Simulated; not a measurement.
# The valence band of KF as photoemission sees it

Aim: the valence spectrum of KF from He I to hard X-rays, and which orbitals make each feature.

Program: an electronic-structure code. Level of theory: DFT, PBE, plane-wave PAW, default files, scalar-relativistic, in the first sound run; inputs show where later runs differ. Results are calculated unless marked as measured.

## (1) The starting structure

It takes space group Fm-3m (No. 225, cubic). Conventional cell: a = 5.344 Å, b = 5.344 Å, c = 5.344 Å, α = 90.00°, β = 90.00°, γ = 90.00°. Nearest to K lie 6 F at 2.67 Å. F has 6 K at 2.67 Å nearest. Farther neighbours and most contacts between anions are not listed.

## (2) The base run

First the ground state, then the DOS by atom and shell, which the cross sections turn into spectra. The DOS is taken on a denser mesh than the density.

input.yaml

```yaml
crystal:
  lattice:
    - [0.0, 2.67185, 2.67185]
    - [2.67185, 0.0, 2.67185]
    - [2.67185, 2.67185, 0.0]
  atoms:
    - { symbol: K, position: [0.0, 0.0, 0.0] }
    - { symbol: F, position: [0.5, 0.5, 0.5] }
kpoints:
  mp_grid: { grid: [10, 10, 10] }
  band_path:
    path:
      - [[0.0, 0.0, 0.0], [0.5, 0.0, 0.5], [0.625, 0.25, 0.625]]
      - [[0.375, 0.375, 0.75], [0.0, 0.0, 0.0], [0.5, 0.5, 0.5], [0.5, 0.25, 0.75], [0.5, 0.0, 0.5]]
    npoints: 15
scf:
  occupations: { method: fermi_dirac, width: 0.02 }
  n_extra_bands: 8
hamiltonian:
  xc: pbe
  pseudopotentials: { kind: paw }
output:
  forces: true
  stress: true
  dos:
    projected: true
    de: 0.05
    e_range: [-30, 12]
    nscf_kmesh: { grid: [16, 16, 16] }
  fatbands: true
```

Command:

```
$ dft run input.yaml --threads 2 --pin off --max-ram 4096MiB --backend cpu --events-out ev --progress --plain --runs-dir out
```

Numbers of over 12 decimals in the logs are rounded to 6 here.

The program printed:

```text
scf.n_extra_bands = 8 over 8 filled bands (N_el = 16.0): the run solves 16 bands
Engine: dft, aarch64-unknown-linux-gnu
Pseudopotentials: kind: paw
Pseudopotential: K, paw, valence charge 9, recommended cutoff 420 eV (normal), K.paw
Pseudopotential: F, paw, valence charge 7, recommended cutoff 420 eV (normal), F.paw
Functional definition: PBE
  parameter kappa = 0.804
  parameter beta = 0.066725
  exchange = pbe_x(kappa = kappa, mu = beta*pi^2/3)
  correlation = pbe_c(beta = beta)
Crystal: 2 atoms, lattice volume = 38.148 Å³
Basis set: ecut = 420 eV, 725 PW (Γ), exchange–correlation on 54×54×54 points (8 copies of the dense FFT grid, shifted against one another)
Bands: 16, of which v1, the nominal top of the filled ones, is band 8 counted from 1 (7 counted from 0)
Symmetry: 48 space group operations
Space group: Fm-3m (ITA 225), of the structure as read, at distance tolerance 3.4e-5 Å
k-points: 47 of 1000
Non-local potential: K, projectors of the file, l = 0: 3, l = 1: 2, l = 2: 2
Non-local potential: F, projectors of the file, l = 0: 2, l = 1: 2, l = 2: 1
PAW form: soft (Blöchl's): semilocal exchange-correlation on the pseudo side does not see the compensation charge
PAW one-centre angular grid: K, 110 points (default); XC on 64 Gauss nodes
PAW one-centre angular grid: F, 110 points (default); XC on 64 Gauss nodes
Initial density: superposition of atomic densities (neutral atoms: chi_scale 0, normalization atom), corrected by the library's trained network
Initial wavefunctions: pseudopotential atomic-orbital guess
Functional: x = pbe(κ = 0.804, μ = 0.219515), c = pbe(β = 0.066725)
SCF iter   1: F=—  HF=-2348.795902 eV  |F-HF|=—  |Δ(HF+E_count)|=         —  Δρ=9.54e-4  dr2=2.15e-4  ethr=1.77e-3  ⟨swp⟩=6.3  Hψ=4674  notcnv=0  defer=3
preconditioner: auto → none  [insulator: Δε(μ)=6.179 eV  Ē_g=20.041 eV  σ=0.020 eV  W_gap=1.00  n_scr=14 (ndim 8)  ℏωp=22.5 eV  f_vac=0.122  D(μ)=0.00/eV (n_scr^D=0)  ε∞_Penn≈2.3]
SCF iter   2: F=—  HF=-2348.796173 eV  |F-HF|=—  |Δ(HF+E_count)|=   2.70e-4  Δρ=1.65e-3  dr2=7.85e-4  ethr=1.34e-6  ⟨swp⟩=2.1  Hψ=1736  notcnv=0  defer=73
SCF iter   3: F=—  HF=-2348.796012 eV  |F-HF|=—  |Δ(HF+E_count)|=   1.61e-4  Δρ=6.77e-4  dr2=1.49e-4  ethr=1.34e-6  ⟨swp⟩=2.0  Hψ=923  notcnv=0  defer=73
SCF iter   4: F=—  HF=-2348.795965 eV  |F-HF|=—  |Δ(HF+E_count)|=   4.65e-5  Δρ=1.87e-4  dr2=8.78e-6  ethr=9.34e-7  ⟨swp⟩=2.1  Hψ=821  notcnv=0  defer=73
SCF iter   5: F=—  HF=-2348.796051 eV  |F-HF|=—  |Δ(HF+E_count)|=   8.60e-5  Δρ=8.50e-4  dr2=2.20e-4  ethr=5.49e-8  ⟨swp⟩=2.4  Hψ=1226  notcnv=0  defer=73
SCF iter   6: F=—  HF=-2348.796006 eV  |F-HF|=—  |Δ(HF+E_count)|=   4.50e-5  Δρ=3.94e-4  dr2=4.88e-5  ethr=5.49e-8  ⟨swp⟩=2.0  Hψ=1007  notcnv=0  defer=73
SCF iter   7: F=—  HF=-2348.795994 eV  |F-HF|=—  |Δ(HF+E_count)|=   1.25e-5  Δρ=1.15e-4  dr2=4.12e-6  ethr=5.49e-8  ⟨swp⟩=2.0  Hψ=1007  notcnv=0  defer=73
SCF iter   8: F=—  HF=-2348.795993 eV  |F-HF|=—  |Δ(HF+E_count)|=   1.06e-6  Δρ=3.13e-5  dr2=3.05e-7  ethr=2.58e-8  ⟨swp⟩=2.0  Hψ=824  notcnv=0  defer=73
SCF iter   9: F=-2348.795992 eV  HF=-2348.795993 eV  |F-HF|=2.75e-8  |Δ(HF+E_count)|=   7.45e-8  Δρ=9.89e-6  dr2=3.08e-8  ethr=6.25e-10  ⟨swp⟩=6.7  Hψ=3398  notcnv=0
SCF 1 converged in 9 iterations: F = -2348.795992 eV  dr2 = 3.08e-8
  greatest PAW one-centre occupation: 0.988 electrons in one spin orbital (limit 2), on the K atom at site 0 (counted from 0), in its partial waves of l = 0
NSCF: frozen V_eff on 92 k-points
NSCF: frozen V_eff on 145 k-points
SCF converged after 9 iterations
Free energy (F): -2348.795992 eV
Harris-Foulkes:  -2348.795993 eV  (|F-HF|=2.75e-8)
Internal energy: -2348.795992 eV  (E = F + TS)
E sigma→0 (E₀):  -2348.795992 eV
Fermi energy:    4.584882 eV
--- Per-component energies (eV) ---
  E_band       = -125.163321
  E_kinetic    = 462.342721
  E_local      = -1111.070820  (includes V_loc(G=0)·N_el)
  E_nonlocal   = 85.952164
  E_hartree    = 400.709977
  E_xc         = -216.472498
  E_vxc        = -269.093816  (∫ρ·V_xc dr)
  E_paw        = -982.197664  (= ΣΔE_a)
  E_vpaw       = -94.711032  (= ΣTr[D̂ρ^β])
  E_aug_tail   = 0.002067  (compensation charges beyond the density's cutoff)
  E_ewald      = -988.061939
  E_smearing   = -0.000000  (= −TS)
  E_closure    = 0.000000  (closes the sum)
  Σ components = -2348.795992   (vs F -2348.795992, Δ=0.00e0)
--- Forces (eV/Å), atoms counted from 1 ---
  atom   1  K     -0.00000000     0.00000000     0.00000000
  atom   2  F      0.00000000    -0.00000000     0.00000000
  max |Σ_I F_I| component: 3.93e-29 eV/Å
--- Stress (GPa, compression-positive) ---
        1.379984      -0.000000      -0.000000
        0.000000       1.379984      -0.000000
        0.000000      -0.000000       1.379984
  P = ⅓ Tr σ = 1.3800 GPa (13.800 kbar)
--- Band table (eV; the first three rows and the last of 47) ---
  k-point 0: bands = [... 4 lower, -7.9124, 1.4613, 1.4613, 1.4613, 7.6430, 12.1368, 12.1368, 12.1368, ... 4 higher]
  k-point 1: bands = [... 4 lower, -7.9160, 1.3689, 1.4266, 1.4266, 7.9243, 11.9687, 12.2703, 12.2703, ... 4 higher]
  k-point 2: bands = [... 4 lower, -7.9252, 1.1490, 1.3377, 1.3377, 8.6743, 11.6622, 12.6278, 12.6278, ... 4 higher]
  k-point 46: bands = [... 4 lower, -8.0117, 1.0901, 1.2787, 1.3240, 10.7067, 11.7262, 12.5517, 14.8435, ... 4 higher]
```

The job ended after 2.5 s (2 threads of Arm Neoverse V2, shared host; peak memory 0.29 GiB).

Reading the cycles: dr2 is the Hartree energy of the density residual (eV), the measure of convergence; HF is the Harris–Foulkes estimate of the energy, which meets the free energy F at convergence.

Numbers from this step:

| Quantity | Value |
| --- | --- |
| free energy | -2348.7960 eV |
| Fermi energy | 4.585 eV |
| symmetry operations | 48 |
| pressure | 1.380 GPa |
| gap on the k-mesh | 6.182 eV |
| zero of energy | valence-band maximum |
| share of occupied states in no projected shell | 0.0047 of the occupied states in the window |
| gap on the path | 6.182 eV |
| least direct gap on the path | 6.182 eV |
| valence top on path | 0 eV |

Electronic bands along the path, in eV, zero at the valence-band maximum; v1 is the highest filled band, c1 the lowest empty one:

```
          point     v4     v3     v2     v1
              Γ  -9.37   0.00   0.00   0.00
0.47 of the way  -9.47  -0.47  -0.04  -0.04
              X  -9.58  -0.21  -0.06  -0.06
0.47 of the way  -9.57  -0.21  -0.13  -0.09
              U  -9.52  -0.34  -0.20  -0.19
      jump to K  -9.52  -0.34  -0.20  -0.19
0.47 of the way  -9.39  -0.57  -0.29  -0.09
              Γ  -9.37   0.00   0.00   0.00
0.47 of the way  -9.39  -0.40  -0.16  -0.16
              L  -9.41  -0.79  -0.35  -0.35
0.47 of the way  -9.44  -0.59  -0.29  -0.27
              W  -9.46  -0.40  -0.16  -0.16
0.53 of the way  -9.53  -0.21  -0.20  -0.09
              X  -9.58  -0.21  -0.06  -0.06
```

Of the projections kept (K p, F p, not projected), the largest for each band there; the rest of the weight can lie on other orbitals:

| point | v4 | v3 | v2 | v1 |
| --- | --- | --- | --- | --- |
| Γ | K p 0.99 | F p 0.99 | F p 0.99 | F p 0.99 |
| X | K p 0.98 | F p 0.95 | F p 0.98 | F p 0.98 |
| U | K p 0.99 | F p 0.97 | F p 0.98 | F p 0.96 |
| K | K p 0.99 | F p 0.97 | F p 0.98 | F p 0.96 |
| Γ | K p 0.99 | F p 0.99 | F p 0.99 | F p 0.99 |
| L | K p 1.00 | F p 0.91 | F p 0.98 | F p 0.98 |

The electronic bands as a text plot (rows in eV, shown from -8.0 to 0.0 only):

```
   -0.2 |***************************************   **************
   -0.5 |    ******       *********         *** **** ********
   -0.8 |                                      ******
   -1.2 |
   -1.5 |
   -1.8 |
   -2.2 |
   -2.5 |
   -2.8 |
   -3.2 |
   -3.5 |
   -3.8 |
   -4.2 |
   -4.5 |
   -4.8 |
   -5.2 |
   -5.5 |
   -5.8 |
   -6.2 |
   -6.5 |
   -6.8 |
   -7.2 |
   -7.5 |
   -7.8 |
         Γ           X  U|K            Γ         L        W     X
```

The DOS has structure finer than the step of the table below, so its rows give means over 1 eV, whole bins alone (the curve runs from -26.8 to 15.1 eV). Peaks (eV: height): total -26.0: 19.2, -18.7: 15.8, -9.4: 21.1, -0.2: 16.1; K 3p -9.4: 21.0; F 2p -0.2: 15.7; K 4p* 10.0: 2.04, 11.8: 3.93, 13.4: 3.65, 13.8: 3.27; K 4s -18.7: 0.472, -0.5: 0.274, 9.4: 0.934, 10.0: 0.526.

* holds the states left over by the projection beside any projected weight of its own. Table of DOS by E, zero at the valence-band maximum; means over each step; values in states/eV/cell:

```
E (eV)   total    K 3p     F 2p    K 4p*     K 4s     F 2s  K 3s
   -26    2.00  7.8e-5  0.00280        0   0.0299  0.00155  1.97
   -25       0       0        0        0        0        0     0
   -24       0       0        0        0        0        0     0
   -23       0       0        0        0        0        0     0
   -22       0       0        0        0        0        0     0
   -21       0       0        0        0        0        0     0
   -20       0       0        0        0        0        0     0
   -19    2.00  0.0121   1.3e-4        0   0.0697     1.92     0
   -18       0       0        0        0        0        0     0
   -17       0       0        0        0        0        0     0
   -16       0       0        0        0        0        0     0
   -15       0       0        0        0        0        0     0
   -14       0       0        0        0        0        0     0
   -13       0       0        0        0        0        0     0
   -12       0       0        0        0        0        0     0
   -11       0       0        0        0        0        0     0
   -10    3.68    3.60   0.0452   4.5e-4   0.0152   0.0146     0
    -9    2.32    2.30   0.0120   1.7e-4  0.00363  0.00352     0
    -8       0       0        0        0        0        0     0
    -7       0       0        0        0        0        0     0
    -6       0       0        0        0        0        0     0
    -5       0       0        0        0        0        0     0
    -4       0       0        0        0        0        0     0
    -3       0       0        0        0        0        0     0
    -2       0       0        0        0        0        0     0
    -1   0.942       0    0.879   0.0152   0.0472   9.7e-4     0
     0    5.06       0     4.90    0.120   0.0332  0.00100     0
     1       0       0        0        0        0        0     0
     2       0       0        0        0        0        0     0
     3       0       0        0        0        0        0     0
     4       0       0        0        0        0        0     0
     5       0       0        0        0        0        0     0
     6  0.0116       0   1.4e-4   2.1e-4  0.00986  0.00136     0
     7   0.123       0  0.00466  0.00412    0.102   0.0122     0
     8   0.338       0   0.0150   0.0828    0.222   0.0188     0
     9    1.68       0   0.0493     1.00    0.609   0.0180     0
    10    1.75       0   0.0168     1.33    0.399  0.00604     0
    11   0.902       0  0.00374    0.859   0.0385   7.0e-4     0
    12    2.23       0   0.0159     2.19   0.0216  0.00115     0
    13    2.33       0   0.0166     2.31  0.00701   1.5e-4     0
    14    1.88       0  0.00786     1.84   0.0230   3.1e-4     0
```

Sums over each group's atoms; a table of it gives point samples, which can step over narrow peaks. DOS of the group against E, zero at the valence-band maximum; values in states/eV:

```csv
E (eV),K1: K 3p,F2: F 2p,K1: K 4s,F2: F 2s,K1: K 3s
-26,3.9e-4,0.0133,0.126,0.00678,9.44
-24,0,0,0,0,0
-22,0,0,0,0,0
-20,0,0,0,0,0
-18,0,0,0,0,0
-16,0,0,0,0,0
-14,0,0,0,0,0
-12,0,0,0,0,0
-10,0.153,0.00466,2.2e-4,4.0e-5,0
-8,0,0,0,0,0
-6,0,0,0,0,0
-4,0,0,0,0,0
-2,0,0,0,0,0
0,0,3.21,0.00195,1.2e-4,0
2,0,0,0,0,0
4,0,0,0,0,0
6,0,0,0,0,0
8,0,0.0146,0.217,0.0191,0
10,0,0.0225,0.518,0.00791,0
12,0,0.0171,0.0109,3.6e-4,0
14,0,0.00606,0.0170,2.9e-4,0
```

Simulated valence spectra by photon energy, shown to 13 eV, since a deeper line would dwarf them at some energies; the 100 % can be that line's tail at the edge; this run's widths, added to any smearing of the DOS itself: Gaussian 0.6 eV, Lorentzian 0.1 eV plus 0.08 an eV of depth. The intensity by binding energy, zero at the valence-band maximum; values in % of the maximum within 13 eV:

```csv
binding energy (eV),21.2 eV,150 eV,600 eV,1486.7 eV,5414.7 eV
-1.0,1.28,1.41,0.894,0.652,0.884
-0.5,7.93,8.06,3.93,2.06,1.63
0.0,72.1,72.1,33.0,15.5,8.52
0.5,76.9,77.0,35.4,16.9,10.4
1.0,13.2,13.4,6.47,3.41,2.87
1.5,1.72,1.93,1.28,0.952,1.25
2.0,0.684,0.925,0.866,0.790,1.19
2.5,0.386,0.659,0.799,0.799,1.25
3.0,0.250,0.562,0.822,0.859,1.34
3.5,0.176,0.535,0.893,0.953,1.47
4.0,0.130,0.550,1.00,1.08,1.63
4.5,0.101,0.598,1.16,1.25,1.83
5.0,0.0801,0.682,1.38,1.48,2.10
5.5,0.0652,0.811,1.69,1.80,2.45
6.0,0.0542,1.01,2.14,2.26,2.95
6.5,0.0457,1.32,2.83,2.96,3.68
7.0,0.0391,1.83,3.96,4.10,4.86
7.5,0.0338,2.77,6.02,6.16,6.95
8.0,0.0296,4.76,10.4,10.5,11.3
8.5,-,10.1,22.1,22.2,22.9
9.0,-,26.1,57.0,57.0,57.4
9.5,-,45.4,98.9,98.9,98.9
10.0,-,31.2,68.0,68.1,68.6
10.5,-,12.5,27.3,27.5,28.5
11.0,-,5.62,12.3,12.6,13.9
11.5,-,3.20,7.03,7.34,8.91
12.0,-,2.13,4.72,5.08,6.86
12.5,-,1.59,3.55,3.96,5.97
```

Maxima picked by a test of local sharpness, so broad peaks and shoulders can be missing; peaks within 0.45 eV of a curve's cut are left out. Valence peaks, by row:

| photon energy (eV) | binding energy (eV) | height (% of the maximum within 13 eV) | main shell | its share (%) |
| --- | --- | --- | --- | --- |
| 21.2 | 0.2662 | 100 | F 2p | 99.91 |
| 150 | 26.02 | 7.133 | K 3s | 96.46 |
| 150 | 18.72 | 14.52 | F 2s | 97.44 |
| 150 | 9.566 | 45.87 | K 3p | 98.08 |
| 150 | 0.2662 | 100 | F 2p | 99.7 |
| 600 | 26.02 | 24.35 | K 3s | 97.67 |
| 600 | 18.72 | 34.58 | F 2s | 97.06 |
| 600 | 9.566 | 100 | K 3p | 98.86 |
| 600 | 0.2662 | 45.7 | F 2p | 98.42 |
| 1487 | 26.02 | 50.81 | K 3s | 98.5 |
| 1487 | 18.72 | 48.41 | F 2s | 96.55 |
| 1487 | 9.566 | 100 | K 3p | 98.53 |
| 1487 | 0.2662 | 21.48 | F 2p | 95.45 |
| 5415 | 26.02 | 201.3 | K 3s | 99.19 |
| 5415 | 18.72 | 109.4 | F 2s | 95.05 |
| 5415 | 9.566 | 100 | K 3p | 96.44 |
| 5415 | 0.3162 | 12.15 | F 2p | 79.19 |

The intensity, F K has structure finer than the step of the table below, so its rows give means over 1 eV, whole bins alone (the curve runs from -26.8 to 1.46 eV). Peaks (eV: height): -0.2: 99.6.

Shapes are the site's partial DOS without matrix elements, which overweights lines from ligand s bands. The intensity, F K by emission energy less the core level's binding energy, zero at the valence-band maximum; means over each step:

```
emission energy less the core level's binding energy (eV)  intensity, F K (% of the unpolarised maximum)
                                                      -26                                         0.0144
                                                      -25                                         0.0111
                                                      -24                                        0.00824
                                                      -23                                        0.00752
                                                      -22                                        0.00762
                                                      -21                                        0.00813
                                                      -20                                        0.00899
                                                      -19                                         0.0103
                                                      -18                                         0.0114
                                                      -17                                         0.0127
                                                      -16                                         0.0146
                                                      -15                                         0.0174
                                                      -14                                         0.0215
                                                      -13                                         0.0282
                                                      -12                                         0.0424
                                                      -11                                         0.0906
                                                      -10                                          0.337
                                                       -9                                          0.261
                                                       -8                                         0.0942
                                                       -7                                         0.0810
                                                       -6                                         0.0972
                                                       -5                                          0.136
                                                       -4                                          0.216
                                                       -3                                          0.413
                                                       -2                                           1.14
                                                       -1                                           17.3
                                                        0                                           53.2
```

Sums over each group's atoms; left-over states aren't shared out by site. Site centres, by row:

```csv
group,element,shell,occupied states,centre of occupied part (eV),centre up to the window's top (eV)
K1,K,3s,1.966,-26.03,-26.03
K1,K,4s,0.1989,-11.59,7.036
K1,K,3p,5.917,-9.574,-9.574
F2,F,2s,1.938,-18.61,-17.81
F2,F,2p,5.843,-0.3902,-0.1515
```

Shapes are the site's partial DOS without matrix elements, which overweights lines from ligand s bands. Emission peaks, by row:

| line | energy (eV) | height (%) |
| --- | --- | --- |
| F K | -0.2162 | 100 |

The broadened DOS, unweighted empty DOS has structure finer than the step of the table below, so its rows give means over 0.5 eV, whole bins alone (the curve runs from -0.941 to 14.5 eV). Peaks (eV: height): 9.26: 2.00, 11.76: 2.70, 13.46: 2.75.

Table of broadened DOS, unweighted empty DOS by E, zero at the valence-band maximum; means over each step:

| E (eV) | broadened DOS, unweighted empty DOS (states/eV/cell) |
| --- | --- |
| 5.5 | 2.3e-4 |
| 6.0 | 0.0102 |
| 6.5 | 0.0594 |
| 7.0 | 0.123 |
| 7.5 | 0.190 |
| 8.0 | 0.333 |
| 8.5 | 0.819 |
| 9.0 | 1.67 |
| 9.5 | 1.94 |
| 10.0 | 1.88 |
| 10.5 | 0.959 |
| 11.0 | 0.893 |
| 11.5 | 2.26 |
| 12.0 | 2.22 |
| 12.5 | 1.71 |
| 13.0 | 2.26 |
| 13.5 | 2.68 |
| 14.0 | 1.93 |

Recipe: projected DOS times atomic cross section and asymmetry factor (linear light, 0° from the polarisation), occupied states only, Fermi edge at 300 K, a Lorentzian width of 0.1 eV growing by 0.08 eV per eV of binding energy, and a resolution of 0.6 eV. Curves are cut 10 eV under the photon energy, above any shell that the free atom's threshold puts out of reach, or at the lower edge of the window: 8.4 eV at 21.2 eV, 26.9 eV at 150 eV, 26.9 eV at 600 eV, 26.9 eV at 1486.7 eV and 26.9 eV at 5414.7 eV. A star in tables and legends marks shells that hold the states left over by the projection (0.5 % of the filled ones), a stand-in for orbitals that the files don't project on. Matrix elements of the solid and inelastic losses aren't modelled, nor non-dipole terms, which matter above 3 keV.

How the area divides among the shells (%):

```
shell  21.2 eV  150 eV  600 eV  1486.7 eV  5414.7 eV
 K 3s      0.0     7.6    16.3       28.2       51.9
 K 3p      0.0    35.0    47.5       39.0       17.6
 F 2s      0.0    16.9    24.8       28.4       29.2
 F 2p     99.9    40.4    11.2        4.2        0.9
```

Cross sections used, in Mb an electron:

```
shell  21.2 eV  150 eV  600 eV  1486.7 eV  5414.7 eV
 K 3s        -    0.11   0.012     0.0019     9.8e-5
 K 3p        -    0.13  0.0091     8.2e-4     1.4e-5
 F 2s        -    0.17   0.013     0.0014     4.0e-5
 F 2p      2.0    0.16  0.0027     1.3e-4     1.0e-6
```

At this level the gap is 6.18 eV on the path.

[end of part 1 of 4]

[Logs are printed without paths, hosts, clocks, repeated set-up lines and the standing remarks that a program may print on its own settings, such as how far it seeks lower states.]

[Hosts, paths, dates, database ids (printed as entryN), source tags and the programs' standing remarks are cut or masked in the printed files.]

[Maps of the electrostatic potential energy from the program leave out the sawtooth potential of an applied field or a dipole correction, so their vacuum need not be flat; work functions include it.]

[Peak lists hold at most the 14 tallest peaks of each spectrum; further lines can be left out.]
